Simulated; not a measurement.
# WO2 monolayer (1T) under uniaxial strain along a, the zigzag direction, with the width clamped, part 2 of 2

Wanted: the shifts of the zone-centre modes of WO2 monolayer (1T) with strain.

DFT LDA, scalar-relativistic, plane waves, PAW; PAW set soft_1.

So far, highest optical mode at the zone centre (no LO-TO term) (cm⁻¹): step 5 (zone-centre response at rest) 627.

## 7. Modes of this member: uniaxial strain of +5 % along a, the zigzag direction, with the width clamped

The zone-centre modes follow for uniaxial strain of +5 % along a, the zigzag direction, with the width clamped.

File input.yaml:

```yaml
crystal:
  lattice:
    - [2.9972852933, 0.0, 0.0]
    - [-1.4986426467, 2.4721192442, 0.0]
    - [0.0, 0.0, 28.308]
  atoms:
    - { symbol: W, position: [0.0, 0.0, 0.3532570298] }
    - { symbol: O, position: [0.343951186, 0.687902372, 0.3936223957] }
    - { symbol: O, position: [0.656048814, 0.312097628, 0.3128916639] }
  periodic: [true, true, false]
kpoints:
  mp_grid: { grid: [18, 18, 1] }
hamiltonian:
  xc: lda
  pseudopotentials: { kind: paw, paw: { folder: soft_1 }, xc_functional: pbe }
scf:
  occupations: { method: methfessel_paxton, width: 0.2 }
output:
  eigenvalues: true
phonons:
  method: dfpt
```

On the command line:

```bash
$ dft run input.yaml --threads 4 --pin off --max-ram 16384MiB --backend cpu --events-out ev --progress --plain --runs-dir out
```

Elapsed: 27 s, on 4 threads of AMD EPYC 9R45, shared host; peak memory 1.3 GiB; 1.7 min of CPU time.

This step gave:

| Property | Result |
| --- | --- |
| sum-rule residual before enforcement | 1.34e-4 eV/Å² |
| point group | 2/m |
| highest optical mode at the zone centre (no LO-TO term) | 604.9 cm⁻¹ |
| lowest optical zone-centre mode | 320.6 cm⁻¹ |

Patterns of degenerate modes are one choice out of their space. The modes at Γ (shares of kinetic energy by element, %):

| mode | frequency (cm⁻¹) | symmetry | W % | O % |
| --- | --- | --- | --- | --- |
| 1 | 0.0 | acoustic | 85 | 15 |
| 2 | 0.0 | acoustic | 85 | 15 |
| 3 | 0.0 | acoustic | 85 | 15 |
| 4 | 320.6 | Au | 15 | 85 |
| 5 | 342.5 | Bu | 15 | 85 |
| 6 | 390.3 | Bg | 0 | 100 |
| 7 | 397.4 | Ag | 0 | 100 |
| 8 | 555.3 | Bu | 15 | 85 |
| 9 | 604.9 | Ag | 0 | 100 |

Displacements in mode 4 (320.6 cm⁻¹), the largest set to 1:
```
W1  -0.17  0.00  0.00
O2   1.00  0.00  0.00
O3   1.00  0.00  0.00
```

Displacements in mode 9 (604.9 cm⁻¹), the largest set to 1:
```
W1   0.00  0.00  0.00
O2   0.00  0.00  1.00
O3   0.00  0.00 -1.00
```

The lowest optical mode is real, 321 cm⁻¹, and the highest lies at 604.9 cm⁻¹.

Between step 5 and this run (strain 5 %) the value for the highest optical mode at the zone centre (no LO-TO term) moves from 627 cm⁻¹ to 605 cm⁻¹ (-4 %).

## 8. A member of the series: uniaxial strain of -3 % along a, the zigzag direction, with the width clamped

The cell takes a uniaxial strain of -3 % along a, the zigzag direction, with the width clamped. The cell is held, and the atoms relax in it.

input.yaml, the sections that differ from step 7:

```yaml
crystal:
  lattice:
    - [2.7689206997, 0.0, 0.0]
    - [-1.3844603499, 2.4721192442, 0.0]
    - [0.0, 0.0, 28.308]
  atoms:
    - { symbol: W, position: [0.0, 0.0, 0.3532570298] }
    - { symbol: O, position: [0.328120827, 0.656241654, 0.3956150431] }
    - { symbol: O, position: [0.671879173, 0.343758346, 0.3108990165] }
  periodic: [true, true, false]
output:
  forces: true
  stress: true
  eigenvalues: true
relax:
  adjacent_minimum: "off"
  f_tol: 0.001
  max_steps: 60
# kpoints, hamiltonian, scf: as in step 7
# phonons: removed
```

The job ended after 7.2 s (4 threads; peak memory 0.68 GiB).

The steps of the relaxation:

| step | energy less that of the first step (eV) | largest force component (eV/Å) |
| --- | --- | --- |
| 1 | 0.0000 | 0.1975 |
| 2 | -0.0033 | 0.0817 |
| 3 | -0.0039 | 0.0121 |
| 4 | -0.0039 | 0.0001 |
| 5 | -0.0039 | 0.0002 |

The run keeps the 4 symmetry operations that it works with, so distortions that break them were not tested.

The atoms that moved most (Å):

| atom | dx | dy | dz | length |
| --- | --- | --- | --- | --- |
| O2 | 0.000 | -0.014 | 0.009 | 0.017 |
| O3 | 0.000 | 0.014 | -0.009 | 0.017 |

The relaxed structure:

```cif
data_structure
_symmetry_space_group_name_H-M 'P 1'
_symmetry_Int_Tables_number 1
_cell_length_a 2.7689
_cell_length_b 2.8334
_cell_length_c 28.3080
_cell_angle_alpha 90.000
_cell_angle_beta 90.000
_cell_angle_gamma 119.250
_cell_volume 193.77
loop_
_atom_site_label
_atom_site_type_symbol
_atom_site_fract_x
_atom_site_fract_y
_atom_site_fract_z
_atom_site_occupancy
W1 W 0.00000 0.00000 0.35326 1
O2 O 0.32519 0.65039 0.39592 1
O3 O 0.67481 0.34961 0.31060 1
```

Numbers from this step:

- area per atom: 2.282 Å²

The largest force component left is 0.20 meV/Å.

## 9. Zone-centre modes of the member: uniaxial strain of -3 % along a, the zigzag direction, with the width clamped

The zone-centre modes follow for uniaxial strain of -3 % along a, the zigzag direction, with the width clamped.

input.yaml, the sections that differ from step 8:

```yaml
crystal:
  lattice:
    - [2.7689206997, 0.0, 0.0]
    - [-1.3844603499, 2.4721192442, 0.0]
    - [0.0, 0.0, 28.308]
  atoms:
    - { symbol: W, position: [0.0, 0.0, 0.3532570298] }
    - { symbol: O, position: [0.3251933096, 0.6503866192, 0.3959157897] }
    - { symbol: O, position: [0.6748066904, 0.3496133808, 0.3105982699] }
  periodic: [true, true, false]
output:
  eigenvalues: true
phonons:
  method: dfpt
# kpoints, hamiltonian, scf: as in step 8
# relax: removed
```

Wall time 25 s (4 threads); peak memory 1.1 GiB.

Numbers from this step:

```yaml
sum_rule_residual_before_enforcement: 4.43e-5 eV/Å²
highest_optical_mode_at_the_zone_centre_no_lo_to_term: 633.8 cm⁻¹
lowest_optical_zone_centre_mode: 353.6 cm⁻¹
```

Patterns of degenerate modes are one choice out of their space. The modes at Γ (shares of kinetic energy by element, %):

| mode | frequency (cm⁻¹) | symmetry | W % | O % |
| --- | --- | --- | --- | --- |
| 1 | 0.0 | acoustic | 85 | 15 |
| 2 | 0.0 | acoustic | 85 | 15 |
| 3 | 0.0 | acoustic | 85 | 15 |
| 4 | 353.6 | Bu | 15 | 85 |
| 5 | 377.8 | Au | 15 | 85 |
| 6 | 412.8 | Bg | 0 | 100 |
| 7 | 434.8 | Ag | 0 | 100 |
| 8 | 615.9 | Bu | 15 | 85 |
| 9 | 633.8 | Ag | 0 | 100 |

The lowest optical mode is real, 354 cm⁻¹, and the highest lies at 633.8 cm⁻¹.

## 10. All members side by side

The members are set side by side, also those not shown above.

Energies are extrapolated to zero smearing, and E0 is that at rest; the cell is clamped and the atoms are relaxed; all runs use 18×18×1 k points and Methfessel-Paxton smearing of 0.2 eV. State of the crystal along the series:

| strain (%) | E - E0 (meV/atom) |
| --- | --- |
| -3 | 6.91 |
| -2 | 3.19 |
| -1 | 0.7764 |
| 0 | 0 |
| 1 | 0.7547 |
| 2 | 3.256 |
| 3 | 7.706 |
| 4 | 14.04 |
| 5 | 22.19 |

Optical modes are counted from below at rest and tracked from member to member by their patterns, and modes that stay within 0.3 cm⁻¹ of each other stand once; labels, where given, are those at rest, then, where named, those of the strained cell; the cell is clamped and the atoms are relaxed; all runs use 18×18×1 k points and Methfessel-Paxton smearing of 0.2 eV. Optical modes along the series:

| strain (%) | optical mode 1 Eu to Au single part (cm⁻¹) | optical mode 2 Eu to Bu single part (cm⁻¹) | optical mode 3 Eg to Ag single part (cm⁻¹) | optical mode 4 Eg to Bg single part (cm⁻¹) | optical mode 5 A2u to Bu (cm⁻¹) | optical mode 6 A1g to Ag (cm⁻¹) |
| --- | --- | --- | --- | --- | --- | --- |
| -3 | 377.8 | 353.6 | 434.8 | 412.8 | 615.9 | 633.8 |
| -2 | 369.4 | 354.3 | 428.4 | 410.9 | 603.5 | 632.5 |
| -1 | 361.5 | 355.7 | 424.8 | 410.6 | 594.2 | 630.8 |
| 0 | 354.9 | 354.9 | 411.7 | 411.7 | 586.4 | 627.1 |
| 1 | 350.8 | 353.6 | 409.9 | 413.4 | 579.4 | 624 |
| 2 | 344.3 | 352.8 | 411.8 | 411.4 | 572.8 | 620.2 |
| 3 | 335.2 | 350.7 | 404.8 | 406 | 566.5 | 615.5 |
| 4 | 327.2 | 347 | 398 | 399 | 560.7 | 610.4 |
| 5 | 320.6 | 342.5 | 397.4 | 390.3 | 555.3 | 604.9 |

Value and slope at zero strain of a cubic (a lower polynomial where under five rows exist) through the rows within 2 % of rest. Slopes at rest:

| mode | frequency (cm⁻¹) | shift per percent of strain (cm⁻¹) |
| --- | --- | --- |
| optical mode 1 Eu to Au single part | 355.4 | -5.03 |
| optical mode 2 Eu to Bu single part | 355 | -1.32 |
| optical mode 3 Eg to Ag single part | 414.1 | -8.54 |
| optical mode 4 Eg to Bg single part | 412 | 1.82 |
| optical mode 5 A2u to Bu | 586.4 | -7.33 |
| optical mode 6 A1g to Ag | 627.4 | -3.54 |

## 11. What came out

| Property | Result |
| --- | --- |
| members | 9 |
| highest optical mode at the zone centre (no LO-TO term), at rest | 627.1 cm⁻¹ |
| optical mode 3 Eg to Ag single part, shift per percent | -8.54 cm⁻¹ |
| optical mode 4 Eg to Bg single part, shift per percent | 1.82 cm⁻¹ |
| optical mode 5 A2u to Bu, shift per percent | -7.33 cm⁻¹ |
| optical mode 6 A1g to Ag, shift per percent | -3.54 cm⁻¹ |

What this shows: The strain lowers the symmetry: the level at 411.7 cm⁻¹ splits, into 397.4 and 390.3 cm⁻¹ at +5 %. Within 2 % of rest several modes bend away from a straight line, so single slopes hold only near rest. The width is clamped, so the contraction across the strain that a free sheet shows is left out. These are harmonic frequencies at zero temperature: anharmonic shifts, linewidths and thermal expansion are left out. Spin-orbit coupling is left out, which can matter for the heavy elements here. With no gap, or one that is small against the smearing, the frequencies hang on the k mesh and the smearing, most of all near Kohn anomalies. A semilocal functional can close a gap that the real compound would have, so the metallic treatment may be an artefact of the level. The starting cell was built on a prototype and not taken from a measurement. The PAW files were made for PBE; the program adapts parts of them to the functional of the run, but their partial waves stay those of PBE, an approximation that was not tested in this session. Only the zone centre was solved, so an instability at another wavevector cannot show here.

[Logs are printed without paths, hosts, clocks, repeated set-up lines and the standing remarks that a program may print on its own settings, such as how far it seeks lower states.]

[Hosts, paths, dates, database ids (printed as entryN), source tags and the programs' standing remarks are cut or masked in the printed files.]
